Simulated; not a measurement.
## BN (model cell, started as rocksalt type), mode at Γ of 685.6i cm⁻¹, pattern of space group no. 44: energy from the parent against largest atomic shift, fitted and tested on a withheld row

System: BN (model cell, started as rocksalt type), mode at Γ of 685.6i cm⁻¹, pattern of space group no. 44, 1 B and 1 N in the cell. Cell as run: a = 2.462, b = 2.462, c = 2.462 Å, angles 60.0, 60.0, 60.0°, 2 atoms. From the study “BN (model cell, started as rocksalt type): following an unstable mode”.

Method: DFT PBEsol, scalar-relativistic, plane waves, PAW; PAW set soft_1. Settings shared by all rows: cutoff 420 eV. Each path keeps the symmetry of its pattern, so a lower phase may lie along a pattern not tried. The starting cell was built on a prototype and not taken from a measurement, so the phase need not exist.

Computed values, one withheld:

| largest atomic shift (Å) | energy from the parent (meV/atom) |
| --- | --- |
| 0 | 0.0 |
| 0.04 | ? |
| 0.08 | -48.3 |
| 0.14 | -122.6 |
| 0.22 | -198.4 |
| 0.32 | -154.1 |
| 0.45 | 164.9 |

What energy from the parent should the row at largest atomic shift = 0.04 Å hold? Fit a suitable law to the other rows.

**Law.** Measured from the parent, where it is zero, the energy is expanded in even powers of the amplitude, as for a mode whose two signs are alike. In symbols, E = c2 u² + c4 u⁴ + c6 u⁶, with energy from the parent in meV/atom.

**Fit.** Least squares on 5 rows gives c2 = -7462.24, c4 = 76102.6 and c6 = -173990.

| largest atomic shift (Å) | computed | fit | computed − fit |
| --- | --- | --- | --- |
| 0.08 | -48.3 | -44.69 | -3.61 |
| 0.14 | -122.6 | -118.33 | -4.27 |
| 0.22 | -198.4 | -202.62 | 4.22 |
| 0.32 | -154.1 | -152.96 | -1.14 |
| 0.45 | 164.9 | 164.81 | 0.09 |

The quadratic term is negative, so the parent is unstable along this mode; the fit's minimum lies at u = 0.25 Å, 212 meV/atom down.

**Prediction.** At largest atomic shift = 0.04 Å the law predicts -11.75 meV/atom. The computed value is -12.9 meV/atom, 1.15 below the prediction. The row lies between zero, where the law vanishes, and the first fitted row, so this is an interpolation. The miss is smaller than the rms residual of the fit, 3.18.

Measured cost of this study's runs, whether or not they are used above (PBEsol, BN, 2 atoms, cutoff 420 eV), all on 4 threads of Intel Xeon Platinum 8375C at 2.90GHz (Ice Lake), shared host:

| run | k-mesh | q-mesh | runs | wall time |
| --- | --- | --- | --- | --- |
| SCF | 8×8×8 | – | 1 | 1.9 s |
| cell relaxation | 10×10×10 | – | 2 | 0.47 to 1.2 s each |
| cell relaxation | 12×12×12 | – | 4 | 0.81 to 6 s each |
| DFPT phonons and Raman tensors | 12×12×12 | – | 1 | 58 s |
| DFPT phonons | 12×12×12 | 6×6×6 | 1 | 78 s |
| SCF | 12×12×12 | – | 20 | 0.25 to 1.1 s each |
| cell relaxation | 24×24×24 | – | 1 | 5.6 s |
| DFPT phonons | 24×24×24 | – | 1 | 15 s |
| DFPT phonons and Raman tensors | 10×10×10 | – | 1 | 15 s |

[Hosts, paths, dates, database ids (printed as entryN), source tags and the programs' standing remarks are cut or masked in the printed files.]
